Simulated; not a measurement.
## 1T-HgF2 bilayer (AA) in a perpendicular field

Aim: how the 1T-HgF2 bilayer (AA) screens a field along its normal, and what the field does to its bands. A positive field points along +c.

Main program and level: unnamed code; plane-wave DFT, PBEsol-D3(BJ), built-in PAW, in the first sound run; inputs show where later runs differ.

## (1) Starting point

The cell holds 6 atoms: 4 F and 2 Hg. Cell: a = 2.568 Å, b = 2.568 Å, c = 45.185 Å, α = 90.0°, β = 90.0°, γ = 120.0°. Regions: layer 1: 1T-HgF2, 3 atoms (2 F and 1 Hg); layer 2: 1T-HgF2, 3 atoms (2 F and 1 Hg). Vacuum lies along c.

Coordinates:

```cif
data_structure
_symmetry_space_group_name_H-M 'P 1'
_symmetry_Int_Tables_number 1
_cell_length_a 2.5682
_cell_length_b 2.5682
_cell_length_c 45.1852
_cell_angle_alpha 90.000
_cell_angle_beta 90.000
_cell_angle_gamma 120.000
_cell_volume 258.09
loop_
_atom_site_label
_atom_site_type_symbol
_atom_site_fract_x
_atom_site_fract_y
_atom_site_fract_z
_atom_site_occupancy
F1 F 0.66667 0.33333 0.42160 1
Hg2 Hg 0.00000 0.00000 0.44586 1
F3 F 0.33333 0.66667 0.47012 1
F4 F 0.66667 0.33333 0.52988 1
Hg5 Hg 0.00000 0.00000 0.55414 1
F6 F 0.33333 0.66667 0.57840 1
```

## (2) Relaxation

The starting cell is a guess, so the in-plane lattice and the atoms are relaxed first, with the slab cut off from its images along the normal.

Contents of input.yaml:

```yaml
crystal:
  lattice:
    - [2.568164, 0.0, 0.0]
    - [-1.284082, 2.2240952651, 0.0]
    - [0.0, 0.0, 45.185151715]
  atoms:
    - { symbol: F, position: [0.6666666667, 0.3333333333, 0.4215986729] }
    - { symbol: Hg, position: [0.0, 0.0, 0.4458608008] }
    - { symbol: F, position: [0.3333333333, 0.6666666667, 0.4701229287] }
    - { symbol: F, position: [0.6666666667, 0.3333333333, 0.5298770713] }
    - { symbol: Hg, position: [0.0, 0.0, 0.5541391992] }
    - { symbol: F, position: [0.3333333333, 0.6666666667, 0.5784013271] }
  periodic: [true, true, false]
kpoints:
  mp_grid: { grid: [12, 12, 1] }
hamiltonian:
  xc: pbesol
  dispersion: d3bj
scf:
  occupations: { method: fermi_dirac, width: 0.05 }
  convergence: { dr2_threshold: 1.0e-09 }
relax:
  f_tol: 0.004
  max_steps: 90
  cell: {}
output:
  write_potential: true
  write_density: true
  volumetric_format: npy
```

Started as:

```
$ dft run input.yaml --threads 4 --pin off --max-ram 6144MiB --backend cpu --events-out ev --progress --plain --runs-dir out
```

Numbers of over 12 decimals in the logs are rounded to 6 here.

What it wrote:

```text
Warning: relax.cell: scf.convergence.dr2_threshold = 1e-9 eV is looser than the 2.05548149293e-10 eV advised for a relaxation that steers and ends on the stress (1e-10 eV for each atom of the cell: 6, times the square of relax.cell.stress_2d_tol = 0.05 N/m over 17.1 Å (the atoms' height at the walk's start and 5 Å past either face), 2.927e-2 GPa, over a crystal's default 0.05). What an SCF threshold leaves in a stress goes as its square root, and in the free energy as the threshold itself, and one threshold admits the most on a small cell: [figures from the program's tests cut] Set scf.convergence.dr2_threshold to 2.05548149293e-10 eV or tighter. [rest of the remark cut]
Engine: dft, x86_64-unknown-linux-gnu
Pseudopotentials: kind: paw
Pseudopotential: F, paw, valence charge 7, recommended cutoff 420 eV (normal), F.paw
Pseudopotential: Hg, paw, valence charge 20, recommended cutoff 420 eV (normal), Hg.paw
Functional definition: PBEsol
  exchange = pbesol_x
  correlation = pbesol_c
Crystal: 6 atoms, lattice volume = 258.090 Å³
Basis set: ecut = 420 eV, 5173 PW (Γ), exchange–correlation on 36×36×640 points (8 copies of the dense FFT grid, shifted against one another)
Bands: 41, of which v1, the nominal top of the filled ones, is band 34 counted from 1 (33 counted from 0)
Symmetry: 12 space group operations
Space group: P-3m1 (ITA 164), of the structure as read, at distance tolerance 6.4e-5 Å
k-points: 19 of 144
Non-local potential: F, projectors of the file, l = 0: 2, l = 1: 2, l = 2: 1
Non-local potential: Hg, projectors of the file, l = 0: 3, l = 1: 2, l = 2: 2, l = 3: 1
PAW form: soft (Blöchl's): semilocal exchange-correlation on the pseudo side does not see the compensation charge
PAW frozen core: F, regenerated for the run's functional, and the local potential with it (the file was generated under x = pbe(κ = 0.804, μ = 0.219515), c = pbe(β = 0.066725))
PAW frozen core: Hg, regenerated for the run's functional, and the local potential with it (the file was generated under x = pbe(κ = 0.804, μ = 0.219515), c = pbe(β = 0.066725))
PAW one-centre angular grid: F, 110 points (default); XC on 64 Gauss nodes
PAW one-centre angular grid: Hg, 590 points (default); XC on 64 Gauss nodes
Initial density: superposition of atomic densities (neutral atoms: chi_scale 0, normalization atom), corrected by the library's trained network
Initial wavefunctions: pseudopotential atomic-orbital guess
Functional: x = pbesol(κ = 0.804, μ = 0.123457), c = pbesol(β = 0.046)
SCF iter   1: F=—  HF=-30508.097539 eV  |F-HF|=—  |Δ(HF+E_count)|=         —  Δρ=1.08e-2  dr2=1.86e-1  ethr=1.77e-3  ⟨swp⟩=20.4  Hψ=7438  notcnv=0  defer=7
preconditioner: auto → Resta (q_TF=auto, 2.184 Å⁻¹)  ε∞=1.8  [insulator: Δε(μ)=1.171 eV  Ē_g=18.341 eV  σ=0.050 eV  W_gap=1.00  n_scr=30 (ndim 8)  ℏωp=16.7 eV  f_vac=0.785  D(μ)=0.00/eV (n_scr^D=0)  ε∞_Penn≈1.8  vacuum switching on, ρ_ref=2.4e-2 e/Å³]
SCF iter   2: F=—  HF=-30508.059405 eV  |F-HF|=—  |Δ(HF+E_count)|=   3.81e-2  Δρ=4.98e-3  dr2=2.16e-2  ethr=2.74e-4  ⟨swp⟩=5.6  Hψ=2215  notcnv=0  defer=35
SCF iter   3: F=—  HF=-30508.059012 eV  |F-HF|=—  |Δ(HF+E_count)|=   3.93e-4  Δρ=2.15e-3  dr2=1.03e-2  ethr=3.18e-5  ⟨swp⟩=4.5  Hψ=2254  notcnv=0  defer=35
SCF iter   4: F=—  HF=-30508.057207 eV  |F-HF|=—  |Δ(HF+E_count)|=   1.81e-3  Δρ=6.22e-4  dr2=4.57e-4  ethr=1.51e-5  ⟨swp⟩=3.7  Hψ=1717  notcnv=0  defer=35
SCF iter   5: F=—  HF=-30508.057264 eV  |F-HF|=—  |Δ(HF+E_count)|=   5.75e-5  Δρ=1.36e-4  dr2=2.70e-5  ethr=6.72e-7  ⟨swp⟩=3.6  Hψ=2081  notcnv=0  defer=35
SCF iter   6: F=—  HF=-30508.057334 eV  |F-HF|=—  |Δ(HF+E_count)|=   6.95e-5  Δρ=4.54e-5  dr2=1.98e-6  ethr=3.97e-8  ⟨swp⟩=3.9  Hψ=2023  notcnv=0  defer=35
SCF iter   7: F=—  HF=-30508.057283 eV  |F-HF|=—  |Δ(HF+E_count)|=   5.04e-5  Δρ=1.04e-5  dr2=1.87e-7  ethr=2.91e-9  ⟨swp⟩=3.6  Hψ=1982  notcnv=0  defer=35
SCF iter   8: F=—  HF=-30508.057283 eV  |F-HF|=—  |Δ(HF+E_count)|=   2.29e-7  Δρ=1.38e-6  dr2=3.26e-9  ethr=2.75e-10  ⟨swp⟩=3.1  Hψ=1672  notcnv=0  defer=35
SCF iter   9: F=-30508.057283 eV  HF=-30508.057283 eV  |F-HF|=4.37e-11  |Δ(HF+E_count)|=   2.15e-9  Δρ=3.36e-7  dr2=2.79e-10  ethr=1.47e-12  ⟨swp⟩=16.0  Hψ=8219  notcnv=0
SCF 1 converged in 9 iterations: F = -30508.057283 eV  dr2 = 2.79e-10
  greatest PAW one-centre occupation: 1.003 electrons in one spin orbital (limit 2), on the Hg atom at site 4 (counted from 0), in its partial waves of l = 1
relax step   1: F+E_penalty+E_count = -30508.05728343 eV  Δ(F+E_penalty+E_count) = +0.000e0 eV  max|allowed force component| = 1.974e1 eV/Å  Δτ_max = 0.0000 Å  P = +299.237 N/m  Ω = 258.090 Å³  fix = [c, alpha, beta]  reactions: c +0.000 N/m  (9 SCF iters, accepted)
Crystal: 6 atoms, lattice volume = 280.333 Å³
Basis set: ecut = 420 eV, 5569 PW (Γ), exchange–correlation on 36×36×640 points (8 copies of the dense FFT grid, shifted against one another)
Initial density: handed on by an earlier stage of this run
Initial wavefunctions: those handed on with the density
iter 1 solved again at ethr=1.70e-3 eV; its pass at ethr=3.10e-3 eV (dr2=1.15e0 eV) is discarded
SCF iter   1: F=—  HF=-30525.116458 eV  |F-HF|=—  |Δ(HF+E_count)|=         —  Δρ=2.41e-2  dr2=1.15e0  ethr=1.70e-3  ⟨swp⟩=2.0  Hψ=6175  notcnv=0
preconditioner: auto → Resta (q_TF=auto, 2.155 Å⁻¹)  ε∞=2.0  [insulator: Δε(μ)=0.980 eV  Ē_g=16.297 eV  σ=0.050 eV  W_gap=1.00  n_scr=30 (ndim 8)  ℏωp=16.0 eV  f_vac=0.779  D(μ)=0.00/eV (n_scr^D=0)  ε∞_Penn≈2.0  vacuum switching on, ρ_ref=1.9e-2 e/Å³]
SCF iter   2: F=—  HF=-30524.671183 eV  |F-HF|=—  |Δ(HF+E_count)|=   4.45e-1  Δρ=7.01e-3  dr2=9.63e-2  ethr=1.69e-3  ⟨swp⟩=4.5  Hψ=2198  notcnv=0  defer=20
SCF iter   3: F=—  HF=-30524.647749 eV  |F-HF|=—  |Δ(HF+E_count)|=   2.34e-2  Δρ=1.72e-3  dr2=5.77e-3  ethr=1.42e-4  ⟨swp⟩=4.4  Hψ=2259  notcnv=0  defer=39
SCF iter   4: F=—  HF=-30524.646689 eV  |F-HF|=—  |Δ(HF+E_count)|=   1.06e-3  Δρ=8.33e-4  dr2=6.97e-4  ethr=8.49e-6  ⟨swp⟩=3.4  Hψ=1839  notcnv=0  defer=39
SCF iter   5: F=—  HF=-30524.646749 eV  |F-HF|=—  |Δ(HF+E_count)|=   5.98e-5  Δρ=2.58e-4  dr2=9.45e-5  ethr=1.02e-6  ⟨swp⟩=3.6  Hψ=1702  notcnv=0  defer=39
SCF iter   6: F=—  HF=-30524.646782 eV  |F-HF|=—  |Δ(HF+E_count)|=   3.39e-5  Δρ=1.55e-4  dr2=7.32e-5  ethr=1.39e-7  ⟨swp⟩=3.5  Hψ=1703  notcnv=0  defer=39
SCF iter   7: F=—  HF=-30524.646769 eV  |F-HF|=—  |Δ(HF+E_count)|=   1.33e-5  Δρ=2.46e-5  dr2=1.02e-6  ethr=1.08e-7  ⟨swp⟩=3.4  Hψ=1380  notcnv=0  defer=39
SCF iter   8: F=—  HF=-30524.646714 eV  |F-HF|=—  |Δ(HF+E_count)|=   5.53e-5  Δρ=5.28e-6  dr2=2.75e-8  ethr=1.50e-9  ⟨swp⟩=4.1  Hψ=2173  notcnv=0  defer=39
[...]
relax step  26: F+E_penalty+E_count = -30535.12489171 eV  Δ(F+E_penalty+E_count) = +1.510e-3 eV  max|allowed force component| = 1.050e-3 eV/Å  Δτ_max = 0.0089 Å  P = +0.009 N/m  Ω = 511.191 Å³  energy of the carried Pulay correction = -8.363e-3 eV  fix = [c, alpha, beta]  reactions: c +0.000 N/m  (8 SCF iters, accepted)
relax step  27: F+E_penalty+E_count = -30535.13374688 eV  Δ(F+E_penalty+E_count) = -8.855e-3 eV  max|allowed force component| = 1.108e-3 eV/Å  Δτ_max = 0.0000 Å  P = +0.072 N/m  Ω = 511.191 Å³  fix = [c, alpha, beta]  reactions: c +0.000 N/m  stress off target by 7.23e-2 N/m on what of the cell is left free  SCF on the basis re-selected at this cell (its energy is not comparable with the rows above)  (7 SCF iters)
relax step  28: F+E_penalty+E_count = -30535.13339035 eV  Δ(F+E_penalty+E_count) = +3.565e-4 eV  max|allowed force component| = 3.620e-4 eV/Å  Δτ_max = 0.0036 Å  P = +0.008 N/m  Ω = 511.792 Å³  energy of the carried Pulay correction = -3.926e-4 eV  fix = [c, alpha, beta]  reactions: c +0.000 N/m  (7 SCF iters, accepted)
iter 1 solved again at ethr=2.14e-6 eV; its pass at ethr=3.10e-3 eV (dr2=1.46e-3 eV) is discarded
SCF iter   1: F=—  HF=-30535.133068 eV  |F-HF|=—  |Δ(HF+E_count)|=         —  Δρ=2.32e-5  dr2=7.97e-8  ethr=2.14e-6  ⟨swp⟩=5.2  Hψ=7941  notcnv=0
eigensolver tolerance schedule: the retry pair's looser diagonalisation over-reported the residual by 18300.85 of it (diagonalisation noise at an unbounded share of the residual, at the tolerance the schedule requests for it); recorded, not acted on — ethr = c·dr2/N_el stays at c = 1.0e-1
preconditioner: auto → Resta (q_TF=auto, 1.949 Å⁻¹)  ε∞=1.8  [insulator: Δε(μ)=1.327 eV  Ē_g=13.277 eV  σ=0.050 eV  W_gap=1.00  n_scr=28 (ndim 8)  ℏωp=11.8 eV  f_vac=0.815  D(μ)=0.00/eV (n_scr^D=0)  ε∞_Penn≈1.8  vacuum switching on, ρ_ref=1.3e-2 e/Å³]
SCF iter   2: F=—  HF=-30535.133515 eV  |F-HF|=—  |Δ(HF+E_count)|=   4.46e-4  Δρ=1.16e-5  dr2=3.12e-8  ethr=1.17e-10  ⟨swp⟩=5.6  Hψ=3072  notcnv=0
SCF iter   3: F=—  HF=-30535.133702 eV  |F-HF|=—  |Δ(HF+E_count)|=   1.87e-4  Δρ=4.97e-6  dr2=6.97e-9  ethr=4.58e-11  ⟨swp⟩=3.1  Hψ=1349  notcnv=0
iter 4 met the thresholds in force, and the SCF goes on: an eigenvalue changes by 8.00 meV, over its tolerance of 1.05 meV (output.eigenvalues, Limitations)
SCF iter   4: F=-30535.133783 eV  HF=-30535.133783 eV  |F-HF|=8.31e-8  |Δ(HF+E_count)|=   8.14e-5  Δρ=4.00e-7  dr2=5.53e-10  ethr=1.47e-12  ⟨swp⟩=21.6  Hψ=7776  notcnv=0
iter 5 met the thresholds in force, and the SCF goes on: an eigenvalue changes by 1.39 meV, over its tolerance of 1.05 meV (output.eigenvalues, Limitations)
SCF iter   5: F=-30535.133783 eV  HF=-30535.133783 eV  |F-HF|=1.45e-8  |Δ(HF+E_count)|=   6.89e-8  Δρ=1.48e-7  dr2=1.10e-10  ethr=1.00e-12  ⟨swp⟩=12.1  Hψ=5350  notcnv=0
Mixer restart at iter 5: flushing history
SCF iter   6: F=-30535.133783 eV  HF=-30535.133783 eV  |F-HF|=9.97e-10  |Δ(HF+E_count)|=   1.38e-8  Δρ=4.25e-7  dr2=1.15e-9  ethr=1.00e-12  ⟨swp⟩=2.1  Hψ=1211  notcnv=0  κ⁻¹=1.0e0(r=1)
SCF iter   7: F=-30535.133783 eV  HF=-30535.133783 eV  |F-HF|=2.04e-10  |Δ(HF+E_count)|=  1.49e-10  Δρ=7.90e-8  dr2=2.73e-11  ethr=1.00e-12  ⟨swp⟩=10.0  Hψ=5661  notcnv=0
SCF 29 converged in 7 iterations: F = -30535.133783 eV  dr2 = 2.73e-11
relax step  29: F+E_penalty+E_count = -30535.13378343 eV  Δ(F+E_penalty+E_count) = -3.931e-4 eV  max|allowed force component| = 3.716e-4 eV/Å  Δτ_max = 0.0000 Å  P = +0.010 N/m  Ω = 511.792 Å³  fix = [c, alpha, beta]  reactions: c +0.000 N/m  stress off target by 1.04e-2 N/m on what of the cell is left free  SCF on the basis re-selected at this cell (its energy is not comparable with the rows above)  (7 SCF iters)
basis re-selected at this cell: Δ(F+E_penalty+E_count) = -3.931e-4 eV, ΔP = +0.003 N/m vs the last step (what re-selecting the basis moved, of the pressure what is left beyond the Pulay correction that the steps carried, after the strain that the cell walked since its last selection, with what the two solves' SCF thresholds leave and, on support functions, any second-order correction that the steps lacked; it is no m [...]
WARN: The output density's exchange-correlation potential varies sharply where the density is thin. Do not read a vacuum level from v_tot or v_xc, or from such a field of the output density. On a cell that repeats whose density bears no net charge and no dipole along the vacuum's axis use v_es (v_loc + v_h of the components); under efield.dipole_correction with no amplitude use v_es + v_field, which holds any externa [...]
SCF converged after 7 iterations
an eigenvalue changed by more than its tolerance at an iteration that met the thresholds in force, so the SCF went on 2 times, its first undamped step at iteration 5: the last check found none over its tolerance
Free energy (F): -30535.133783 eV
Harris-Foulkes:  -30535.133783 eV  (|F-HF|=2.04e-10)
Internal energy: -30535.133783 eV  (E = F + TS)
E sigma→0 (E₀):  -30535.133783 eV
Entropy (-TS):   -0.000000 eV (-0.000 meV/atom)
Fermi energy:    -7.261685 eV
--- Per-component energies (eV) ---
  E_band       = -2013.963085
  E_kinetic    = 2022.389436
  E_local      = -335949.842855  (includes V_loc(G=0)·N_el)
  E_nonlocal   = 457.242156
  E_hartree    = 166761.205356
  E_xc         = -745.055865
  E_vxc        = -919.296141  (∫ρ·V_xc dr)
  E_paw        = -20375.642551  (= ΣΔE_a)
  E_vpaw       = -1146.877324  (= ΣTr[D̂ρ^β])
  E_aug_tail   = 0.010332  (compensation charges beyond the density's cutoff)
  E_ewald      = 157294.282277
  E_disp       = -0.549141  (pairwise vdW)
  E_core_change = 0.827073  (= ΣΔE_core)
  E_smearing   = -0.000000  (= −TS)
  E_closure    = -0.000000  (closes the sum)
  Σ components = -30535.133783   (vs F -30535.133783, Δ=0.00e0)
--- Forces (eV/Å), atoms counted from 1 ---
  atom   1  F      0.00000000    -0.00000000     0.00025253
  atom   2  Hg     0.00000000    -0.00000000     0.00037164
  atom   3  F      0.00000000     0.00000000     0.00007376
  atom   4  F      0.00000000    -0.00000000    -0.00007376
  atom   5  Hg     0.00000000     0.00000000    -0.00037164
  atom   6  F      0.00000000     0.00000000    -0.00025253
  max |Σ_I F_I| component: 1.16e-17 eV/Å
--- 2D stress c σ (N/m, compression-positive) ---
        0.010371      -0.000000      -0.000000
       -0.000000       0.010371       0.000000
       -0.000000       0.000000       0.000000
  P = ½ c Tr σ = 0.0104 N/m
--- Band table (eV; the first three rows and the last of 19) ---
  k-point 0: bands = [... 30 lower, -8.0898, -8.0898, -7.9802, -7.9802, -6.6534, -5.6382, -1.8374, -0.7210, ... 3 higher]
  k-point 1: bands = [... 30 lower, -8.1857, -8.1232, -8.1131, -8.0083, -6.4391, -5.5052, -1.7000, -0.6051, ... 3 higher]
  k-point 2: bands = [... 30 lower, -8.4607, -8.3930, -8.1997, -8.0754, -5.8755, -5.1324, -1.3300, -0.2793, ... 3 higher]
  k-point 18: bands = [... 30 lower, -8.8918, -8.8918, -8.6057, -8.6057, -3.1829, -2.9194, 0.9273, 1.7730, ... 3 higher]
  the weakly bound empty levels are not read free of the cell's end (no_gap_told)
--- Relaxed structure (24 steps of the walk, 24 accepted, 5 SCFs on fresh bases) ---
  F+E_penalty+E_count = -30535.13378343 eV   max|allowed force component| = 3.716e-4 eV/Å   (the final SCF, on the basis selected at the relaxed cell)
  cell:  # Å, volume = 511.7917 Å³
    - [3.616458, 0, 0]
    - [-1.808229, 3.131945, 0]
    - [0, 0, 45.185151715]
  atoms:
    - { symbol: F, position: [0.666667, 0.333333, 0.434622] }
    - { symbol: Hg, position: [2.440434125553938e-17, 0, 0.456680] }
    - { symbol: F, position: [0.333333, 0.666667, 0.478311] }
    - { symbol: F, position: [0.666667, 0.333333, 0.521689] }
    - { symbol: Hg, position: [-2.4404341255539388e-17, 0, 0.543320] }
    - { symbol: F, position: [0.333333, 0.666667, 0.565378] }
```

Wall time 2.1 min (4 threads of Intel Xeon Platinum 8488C (Sapphire Rapids), shared host); peak memory 1.1 GiB; 8.2 min of CPU time.

Relaxation path (22 of 29):

| step | energy less that of the first step (eV) | largest force component (eV/Å) | volume (Å³) |
| --- | --- | --- | --- |
| 1 | 0.0000 | 19.7357 | 258.09 |
| 2 | -16.5894 | 8.4836 | 280.33 |
| 4 | -24.0153 | 1.2315 | 331.49 |
| 5 | -24.3195 | 0.3355 | 348.20 |
| 6 | -24.3429 | 0.0595 | 346.75 |
| 8 | -24.3442 | 0.0014 | 346.46 |
| 9* | -25.2153 | 0.0211 | 346.46 |
| 10 | -25.7823 | 0.0542 | 376.06 |
| 12 | -26.2165 | 0.1412 | 438.78 |
| 13 | -26.2383 | 0.0423 | 437.50 |
| 14 | -26.2416 | 0.0258 | 437.62 |
| 16 | -26.2432 | 0.0044 | 438.88 |
| 17 | -26.2442 | 0.0011 | 438.39 |
| 18* | -26.7041 | 0.0104 | 438.39 |
| 20 | -26.9381 | 0.1277 | 501.22 |
| 21 | -26.9522 | 0.0316 | 499.85 |
| 22 | -26.9532 | 0.0033 | 499.55 |
| 24* | -27.0662 | 0.0038 | 499.78 |
| 25 | -27.0691 | 0.0106 | 508.36 |
| 26 | -27.0676 | 0.0010 | 511.19 |
| 28 | -27.0761 | 0.0004 | 511.79 |
| 29* | -27.0765 | 0.0004 | 511.79 |

Relaxation steps marked * repeat the geometry before them on a plane-wave basis chosen anew for their cell, so energy and pressure can jump there. Other such steps can lie between the rows shown.

The run keeps the 12 symmetry operations that it works with, so distortions that break them were not tested.

| cell as run | before | after | change |
| --- | --- | --- | --- |
| a (Å) | 2.568 | 3.616 | +40.8 % |
| b (Å) | 2.568 | 3.616 | +40.8 % |

The atoms that moved most (Å, along periodic axes as changes of fractional coordinates times the final cell, across vacuum about the mean position):

| atom | dx | dy | dz | length |
| --- | --- | --- | --- | --- |
| F1 | 0.000 | 0.000 | 0.588 | 0.588 |
| F6 | 0.000 | 0.000 | -0.588 | 0.588 |
| Hg5 | 0.000 | 0.000 | -0.489 | 0.489 |
| Hg2 | 0.000 | 0.000 | 0.489 | 0.489 |
| F4 | 0.000 | 0.000 | -0.370 | 0.370 |
| F3 | 0.000 | 0.000 | 0.370 | 0.370 |

The relaxed structure:

```xyz
6
Lattice="3.6165 0.0000 0.0000 -1.8082 3.1319 0.0000 0.0000 0.0000 45.1852" Properties=species:S:1:pos:R:3
F     1.8082    1.0440   19.6385
Hg    0.0000    0.0000   20.6352
F     0.0000    2.0880   21.6125
F     1.8082    1.0440   23.5726
Hg    0.0000    0.0000   24.5500
F     0.0000    2.0880   25.5467
```

The lattice constant a goes from 2.568 to 3.616 Å.

(Part 1 of 4 ends here.)

[Logs are printed without paths, hosts, clocks, repeated set-up lines and the standing remarks that a program may print on its own settings, such as how far it seeks lower states.]

[Hosts, paths, dates, database ids (printed as entryN), source tags and the programs' standing remarks are cut or masked in the printed files.]

[Maps of the electrostatic potential energy from the program leave out the sawtooth potential of an applied field or a dipole correction, so their vacuum need not be flat; planar profiles and work functions include it.]
